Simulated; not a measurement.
### Core levels around V_B-H1 in BN (F-43m)

The cell holds 64 atoms: 31 B, 32 N and 1 H. Cell: a = 7.249 Å, b = 7.249 Å, c = 7.249 Å, α = 90.0°, β = 90.0°, γ = 90.0°. It derives from BN (space group F-43m). Nearest the centre at fractional (0.500, 0.500, 0.500): H64 at 0.65 Å, N8 at 1.67 Å, N53 at 1.72 Å, N46 at 1.72 Å, N31 at 1.72 Å, B51 at 2.55 Å, B50 at 2.55 Å, B44 at 2.55 Å.

| Item | Value |
| --- | --- |
| method | plane-wave PAW DFT, PBE; core-level binding energies by total-energy differences with a full core hole, atom by atom |
| program | unnamed code |
| settings | cutoff 420 eV, 1×1×1 k-mesh, smearing width 0.01 eV, host energy dense -271.138 eV/atom, host miss at planned k 0.0406349 eV/atom, planned k 1x1x1 Gamma-centred, labelled N_a: 62, B_b: 0, N_c: 7, B_d: 50, N_e: 37, B_f: 24, N_g: 6, PAW set soft 2, cell from the host's, relaxed in a run of its own |
| cost | 1 run, 56 s in all on 4 threads of Arm Neoverse V1, shared host (the runs of this entry) |
| notes | In doubt: the core-hole state may not be the lowest, which bears on core levels. The run is spin-polarised, with a total moment of 2.00 μB a cell (absolute 2.22). One k-point samples the zone, so gaps and level spacings can miss the band edges. Keep in mind: sampling at the zone centre alone can move energies of charged and open-shell states by tenths of an eV or more in cells of this size; the images are only 7.2 Å apart; PBE makes the gap too small and tends to spread out bound carriers. |
| shift of B 1s on B51, 2.5 Å from the centre | -0.28 eV |
| shift of N 1s on N8, 1.7 Å from the centre | +0.18 eV |
| shift of B 1s on B25, 3.6 Å from the centre | -0.07 eV |
| shift of N 1s on N7, 4.0 Å from the centre | +0.03 eV |

The largest shift is -0.28 eV, on B51: a lower binding energy, as for an atom that has gained charge or whose hole is screened by the defect's electrons. Total-energy differences hold the final-state screening. The far atom is only some ångströms off, so it stands for the bulk roughly; holes see their images.

[Hosts, paths, dates, database ids (printed as entryN), source tags and the programs' standing remarks are cut or masked in the printed files.]
